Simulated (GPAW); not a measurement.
Computed results, one entry a study.

```
C/Au(100): simulated STM images
1.0
     2.88500    0.00000    0.00000
     0.00000    2.88500    0.00000
     0.00000    0.00000   24.69689
Au C
4 1
Direct
  0.50000 0.50000 0.36442
  0.00000 0.00000 0.44702
  0.50000 0.50000 0.53546
  0.00000 0.00000 0.65066
  0.50000 0.50000 0.62218
# method: GPAW, PAW setups; slab in vacuum (and 1 further level or step)
# program: GPAW 26.7.0
# settings of one run: mode pw, cutoff 500 eV, PBE, k mesh (11, 11), fermi-dirac smearing, smearing width 0.1 eV, nbands 160, dipole on, probe 6.8 Å, height 4 Å, STM (-0.5, 0.5) V
# cost: 2 runs, 40 min in all on 1 thread of Arm Neoverse V2, shared host (the runs of this entry)
# notes: The images are of Tersoff-Hamann type: an s-wave tip, no tip-sample forces, heights closer than in a microscope. The in-plane lattice was kept as typed, which isn’t the functional’s own and leaves some strain; spin-orbit coupling and temperature are left out.
# work function, upper and lower face: 4.385 and 4.990 eV
# dipole along the normal: 0.0277 e Å
# corrugation at -0.5 V: 0.141 Å
# corrugation at 0.5 V: 0.0359 Å
```

[Logs are printed without paths, hosts, clocks, repeated set-up lines and the standing remarks that a program may print on its own settings, such as how far it seeks lower states.]

[Hosts, paths, dates, database ids (printed as entryN), source tags and the programs' standing remarks are cut or masked in the printed files.]
